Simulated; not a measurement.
# What ScBr3 (model cell, started as ReO3 type) distorts into

Wanted: the energy along a soft mode of ScBr3 (model cell, started as ReO3 type) and the structure at the end.

Main program and level: unnamed code; DFT PBE, scalar-relativistic, plane waves, PAW.

Report form: the programs' logs are mostly left out.

The structure was built from a prototype and need not be the compound's stable phase.

## (1) The structure

The structure is cubic, space group Pm-3m (No. 221). The conventional cell has a = 5.303 Å, b = 5.303 Å, c = 5.303 Å, α = 90.00°, β = 90.00°, γ = 90.00°. Nearest to Sc lie 6 Br at 2.65 Å. Nearest to Br lie 2 Sc at 2.65 Å. Farther neighbours and most contacts between anions are not listed.

## (2) Response at finite wavevector

The cell comes from relaxations at this level that are not shown. Stability and thermal properties need the whole zone. Linear response on a 2×2×2 q mesh gives force constants as far as a supercell of that size would, and the tensors from the zone-centre run are typed in so that the long-range dipole term is interpolated apart.

input.yaml

```yaml
crystal:
  lattice:
    - [5.3026677819, 0.0, 0.0]
    - [0.0, 5.3026677819, 0.0]
    - [0.0, 0.0, 5.3026677819]
  atoms:
    - { symbol: Sc, position: [0.0, 0.0, 0.0] }
    - { symbol: Br, position: [0.5, 0.0, 0.0] }
    - { symbol: Br, position: [0.0, 0.5, 0.0] }
    - { symbol: Br, position: [0.0, 0.0, 0.5] }
kpoints:
  mp_grid: { grid: [6, 6, 6] }
hamiltonian:
  xc: pbe
scf:
  occupations: { method: fixed }
output:
  eigenvalues: true
phonons:
  method: dfpt
  qmesh: [2, 2, 2]
  temperatures: { t_max: 1000, t_step: 50 }
  qpath:
    path:
      - [[0.0, 0.0, 0.0], [0.0, 0.5, 0.0], [0.5, 0.5, 0.0], [0.0, 0.0, 0.0], [0.5, 0.5, 0.5], [0.0, 0.5, 0.0]]
      - [[0.5, 0.5, 0.5], [0.5, 0.5, 0.0]]
    npoints: 10
  non_analytic_term:
    high_frequency_dielectric_tensor: [[4.3403, 0.0, 0.0], [0.0, 4.3403, 0.0], [0.0, 0.0, 4.3403]]
    born_effective_charges:
      - { species: Sc, tensor: [[5.1803, 0.0, 0.0], [0.0, 5.1803, 0.0], [0.0, 0.0, 5.1803]] }
      - { species: Br, tensor: [[-4.1901, 0.0, 0.0], [0.0, -0.4951, 0.0], [0.0, 0.0, -0.4951]] }
      - { species: Br, tensor: [[-0.4951, 0.0, 0.0], [0.0, -4.1901, 0.0], [0.0, 0.0, -0.4951]] }
      - { species: Br, tensor: [[-0.4951, 0.0, 0.0], [0.0, -0.4951, 0.0], [0.0, 0.0, -4.1901]] }
    source: "zone-centre run at this cell"
```

The run is started by

```sh
> dft run input.yaml --threads 4 --pin off --max-ram 7168MiB --backend cpu --events-out ev --progress --plain --runs-dir out
```

Wall time 69 s (4 threads of Arm Neoverse V2, shared host); peak memory 0.82 GiB; 4.5 min of CPU time.

Numbers from this step:

```
gap on the k-mesh                                       : 1.904 eV
volume per atom                                         : 37.28 Å³
sum-rule residual before enforcement                    : 5.75e-5 eV/Å²
lowest frequency on the path                            : -33.23 cm⁻¹
point group                                             : m-3m
highest frequency on the path or at a solved wavevector : 280.1 cm⁻¹
highest optical mode at the zone centre (no LO-TO term) : 148.7 cm⁻¹
lowest optical zone-centre mode                         : 44.54 cm⁻¹
lowest mode on the q mesh (acoustic modes at Γ apart)   : -33.23 cm⁻¹
```

Frequencies (cm⁻¹) solved at each irreducible wavevector; negative means imaginary. Frequencies by wavevector, by row:

```
q in reciprocal lattice units  star  mode 1  mode 2  mode 3  mode 4  mode 10  mode 11  mode 12
                        0 0 0     1       0       0       0    44.5    148.7    148.7    148.7
                     0 0 -0.5     3    31.3    31.3    47.3    54.4      146    187.5    236.6
                  0 -0.5 -0.5     3   -33.2    53.5    53.5    55.3    200.5    239.7    239.7
               -0.5 -0.5 -0.5     1   -33.2   -33.2   -33.2    81.8    244.8    244.8    244.8
```

Interpolated from a 2×2×2 q mesh, with the LO-TO term (at Γ the limit along the path; where Γ stands inside the path, tables give the limit on arrival). Phonon branches along the path, in cm⁻¹:

```
    point  branch 1  branch 2  branch 3  branch 4  branch 9  branch 10  branch 11  branch 12
        Γ         0         0         0        44        91        149        149        280
  halfway        24        24        46        48       131        147        147        266
        X        31        31        47        54       146        146        188        237
  halfway         9        44        46        53       145        158        216        236
        M       -33        54        54        55       143        200        240        240
  halfway        22        37        44        50       140        146        160        258
        Γ         0         0         0        44        91        149        149        280
  halfway        22        22        25        66       146        169        169        253
        R       -33       -33       -33        82       211        245        245        245
  halfway        -3        16        23        66       160        178        227        238
        X        31        31        47        54       146        146        188        237
jump to R       -33       -33       -33        82       211        245        245        245
  halfway       -33        11        11        75       173        217        242        242
        M       -33        54        54        55       143        200        240        240
```

Symmetry leaves 4 wavevectors to solve. The lowest mode among them, the acoustic zeros apart, lies at q = (0, -0.5, -0.5) and is imaginary, 33.2i cm⁻¹, so the energy falls along it.

## (3) The mode frozen in, largest atomic shift 0 Å

The mode followed lies at q = (0, -0.5, -0.5) with frequency 33.2i cm⁻¹, the softest among the wavevectors solved. At small amplitude the distorted cell has space group no. 127 by a symmetry search on the positions. The undistorted cell that holds it gives the zero of energy on the same k mesh.

System of this step: ScBr3 (model cell, started as ReO3 type). It takes space group Pm-3m (No. 221, cubic). Conventional cell: a = 5.303 Å, b = 5.303 Å, c = 5.303 Å, α = 90.00°, β = 90.00°, γ = 90.00°. Nearest to Sc lie 6 Br at 2.65 Å. Br has 2 Sc at 2.65 Å nearest. Br has 2 Sc at 2.65 Å nearest. Farther neighbours and most contacts between anions are not listed.

input.yaml

```yaml
crystal:
  lattice:
    - [-5.3026677819, 0.0, 0.0]
    - [0.0, -5.3026677819, -5.3026677819]
    - [0.0, -5.3026677819, 5.3026677819]
  atoms:
    - { symbol: Sc, position: [0.0, 0.5, 0.5] }
    - { symbol: Sc, position: [0.0, 0.0, 0.0] }
    - { symbol: Br, position: [0.5, 0.5, 0.5] }
    - { symbol: Br, position: [0.5, 0.0, 0.0] }
    - { symbol: Br, position: [0.0, 0.25, 0.25] }
    - { symbol: Br, position: [0.0, 0.75, 0.75] }
    - { symbol: Br, position: [0.0, 0.75, 0.25] }
    - { symbol: Br, position: [0.0, 0.25, 0.75] }
kpoints:
  mp_grid: { grid: [6, 4, 4] }
hamiltonian:
  xc: pbe
scf:
  occupations: { method: gaussian, width: 0.02 }
output:
  forces: true
  stress: true
  eigenvalues: true
```

Elapsed: 3.6 s, on 4 threads; peak memory 0.75 GiB.

This step gave:

```yaml
pressure: 0.003283 GPa
energy_from_the_undistorted_cell: 0 meV/atom
```

At this level the gap is 1.90 eV on the k-mesh of the self-consistent run, which can miss the band edges.

## (4) The mode frozen in, largest atomic shift 0.6 Å

The atoms are moved along the unstable eigenvector, the largest shift by 0.6 Å, with the cell fixed.

input.yaml, the sections that differ from step 3:

```yaml
crystal:
  lattice:
    - [-5.3026677819, 0.0, 0.0]
    - [0.0, -5.3026677819, -5.3026677819]
    - [0.0, -5.3026677819, 5.3026677819]
  atoms:
    - { symbol: Sc, position: [0.0, 0.5, 0.5] }
    - { symbol: Sc, position: [0.0, 0.0, 0.0] }
    - { symbol: Br, position: [0.5, 0.5, 0.5] }
    - { symbol: Br, position: [0.5, 0.0, 0.0] }
    - { symbol: Br, position: [0.0, 0.1934247039, 0.3065752961] }
    - { symbol: Br, position: [0.0, 0.8065752961, 0.6934247039] }
    - { symbol: Br, position: [0.0, 0.6934247039, 0.1934247039] }
    - { symbol: Br, position: [0.0, 0.3065752961, 0.8065752961] }
# kpoints, hamiltonian, scf, output: as in step 3
```

Run time: 3.6 s. Hardware: 4 threads; peak memory 0.75 GiB.

This step gave:

```
pressure                         : -1.402 GPa
gap on the k-mesh                : 1.913 eV
energy from the undistorted cell : -12.42 meV/atom
```

The energy, extrapolated to zero smearing, is -12.42 meV/atom against the undistorted cell.

The run ends at a pressure of -1.40 GPa, with forces up to 0.027 eV/Å.

## (5) Energy along the mode, all amplitudes (two of the runs are shown above)

An imaginary frequency means negative curvature, so the energy should fall and then rise again as anharmonic terms take over.

Numbers from this step:

| Quantity | Value |
| --- | --- |
| depth at the lowest point sampled | 12.42 meV/atom |
| largest atomic shift at that point | 0.6 Å |

Table of energy from the parent by largest atomic shift:

```
largest atomic shift (Å)  energy from the parent (meV/atom)
                   0.000                                  0
                   0.040                             -0.129
                   0.080                             -0.514
                   0.140                              -1.54
                   0.220                              -3.62
                   0.320                              -6.94
                   0.450                              -11.1
                   0.600                              -12.4
```

Displacement at unit largest shift by atom:

```
atom  x (Å)  y (Å)  z (Å)  size
 Sc1   0.00   0.00   0.00  0.00
 Sc2   0.00   0.00   0.00  0.00
 Br3   0.00   0.00   0.00  0.00
 Br4   0.00   0.00   0.00  0.00
 Br5   0.00   0.00   1.00  1.00
 Br6   0.00   0.00  -1.00  1.00
 Br7   0.00   1.00   0.00  1.00
 Br8   0.00  -1.00   0.00  1.00
```

The lowest of the steps tried is the last one, at 0.6 Å, 12.4 meV/atom below the parent; the bottom of the well need not coincide with a step.

## (6) Relaxation from the frozen mode

Starting from the lowest point found, all atoms and the cell are let go, so that strain and other modes of the same symmetry can join in.

input.yaml: that of step 4 with these lines changed.

```diff
@@ -19,3 +19,3 @@
 scf:
-  occupations: { method: gaussian, width: 0.02 }
+  occupations: { method: fixed }
 output:
@@ -24 +24,6 @@
   eigenvalues: true
+relax:
+  adjacent_minimum: "off"
+  f_tol: 0.002
+  max_steps: 120
+  cell: { stress_tol: 0.03 }
```

Elapsed: 29 s, on 4 threads; peak memory 0.78 GiB; 1.9 min of CPU time.

The steps of the relaxation:

```
step  energy less that of the first step (eV)  largest force component (eV/Å)  pressure (GPa)  volume (Å³)
   1                                   0.0000                          0.0270           -1.40       298.20
   2                                  -0.1121                          0.0626            0.16       280.01
   3                                  -0.1151                          0.0850            0.00       275.87
   4                                  -0.1234                          0.0145            0.00       278.94
   5                                  -0.1239                          0.0022            0.00       278.41
   6                                  -0.1239                          0.0001            0.00       278.35
  7*                                  -0.1224                          0.0001            0.00       278.35
```

Relaxation steps marked * repeat the geometry before them on a plane-wave basis chosen anew for their cell, so energy and pressure can jump there.

Forces are held to the 16 operations that the run works with; a distortion that breaks them can't arise in this run.

```
     cell as run  before  after  change
           a (Å)   5.303  5.307  +0.1 %
           b (Å)   7.499  7.242  -3.4 %
           c (Å)   7.499  7.242  -3.4 %
volume (Å³/atom)   37.28  34.79  -6.7 %
```

The atoms that moved most (Å, as changes of fractional coordinates times the final cell):

```
atom     dx      dy      dz  length
 Br8  0.000  -0.149   0.000   0.149
 Br6  0.000   0.000  -0.149   0.149
 Br5  0.000   0.000   0.149   0.149
 Br7  0.000   0.149   0.000   0.149
```

Numbers from this step:

| Property | Result |
| --- | --- |
| pressure | 0.001566 GPa |
| gap on the k-mesh | 1.974 eV |
| volume per atom | 34.79 Å³ |

The distorted start has space group P4/mbm; the relaxation ends in P4/mbm.

## (7) The new phase in its own primitive cell

The relaxed structure is symmetrised, reduced to its primitive cell and relaxed tightly, as its phonons need.

input.yaml

```yaml
crystal:
  lattice:
    - [7.2421210758, 0.0, 0.0]
    - [0.0, 7.2421210758, 0.0]
    - [0.0, 0.0, 5.3070436023]
  atoms:
    - { symbol: Sc, position: [0.5, 0.5, 0.0] }
    - { symbol: Sc, position: [0.0, 0.0, 0.0] }
    - { symbol: Br, position: [0.5, 0.5, 0.5] }
    - { symbol: Br, position: [0.0, 0.0, 0.5] }
    - { symbol: Br, position: [0.178842292, 0.321157708, 0.0] }
    - { symbol: Br, position: [0.821157708, 0.678842292, 0.0] }
    - { symbol: Br, position: [0.678842292, 0.178842292, 0.0] }
    - { symbol: Br, position: [0.321157708, 0.821157708, 0.0] }
kpoints:
  mp_grid: { grid: [4, 4, 6] }
hamiltonian:
  xc: pbe
scf:
  occupations: { method: fixed }
output:
  forces: true
  stress: true
  eigenvalues: true
relax:
  adjacent_minimum: "off"
  f_tol: 0.001
  max_steps: 60
  cell: { stress_tol: 0.01 }
```

The job ended after 8.9 s (4 threads; peak memory 0.74 GiB; 34 s of CPU time).

Little changed from the start: no atom moved by 0.005 Å and no cell edge by 0.1 %.

Numbers from this step:

```
pressure           : 0.001565 GPa
direct gap on mesh : 2.108 eV
```

The largest force component left is 0.10 meV/Å and the pressure is 0.002 GPa, within the tolerances set. The cell now holds 34.79 Å³/atom.

(Continued in part 2 of 2.)

[Logs are printed without paths, hosts, clocks, repeated set-up lines and the standing remarks that a program may print on its own settings, such as how far it seeks lower states.]

[Hosts, paths, dates, database ids (printed as entryN), source tags and the programs' standing remarks are cut or masked in the printed files.]
